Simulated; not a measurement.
Entries from a set of simulations; values are calculated unless marked as measured.

A hypothetical structure for BaTiBH. It takes space group P3m1 (No. 156, trigonal). The conventional cell has a = 3.708 Å, b = 3.708 Å, c = 6.186 Å, α = 90.00°, β = 90.00°, γ = 120.00°. Ba has 3 B at 3.00 Å nearest. Nearest to Ti lie 3 H at 2.24 Å and 3 B at 2.25 Å. Nearest to B lie 1 H at 1.33 Å and 3 Ti at 2.25 Å and 3 Ba at 3.00 Å. Nearest to H lie 1 B at 1.33 Å and 3 Ti at 2.24 Å. Farther neighbours are not listed. The calculation used DFT, PBE, plane-wave PAW, files of the set soft_1, scalar-relativistic, no spin, cell and ions relaxed at zero pressure; PAW set soft_1, with cutoff 420 eV, 7×7×6 k-mesh, Fermi-Dirac occupations, smearing width 0.05 eV, PAW set soft 1. The space group, relaxed is P3m1. The conventional cell is a = 3.708, b = 3.708, c = 6.186 Å; α = 90.0°, β = 90.0°, γ = 120.0° and the volume per atom is 18.41 Å³ (guess 18.60). It took 1 run, 30 s in all on 4 threads of Arm Neoverse V1, shared host (the runs of this entry). BaTiBH relaxes to P3m1 with a = 3.708, b = 3.708 and c = 6.186 Å. The guessed volume was near the relaxed one. Spin-orbit coupling is left out, which can matter for elements this heavy. The runs have no spin, and magnetism wasn't tested.

[Hosts, paths, dates, database ids (printed as entryN), source tags and the programs' standing remarks are cut or masked in the printed files.]
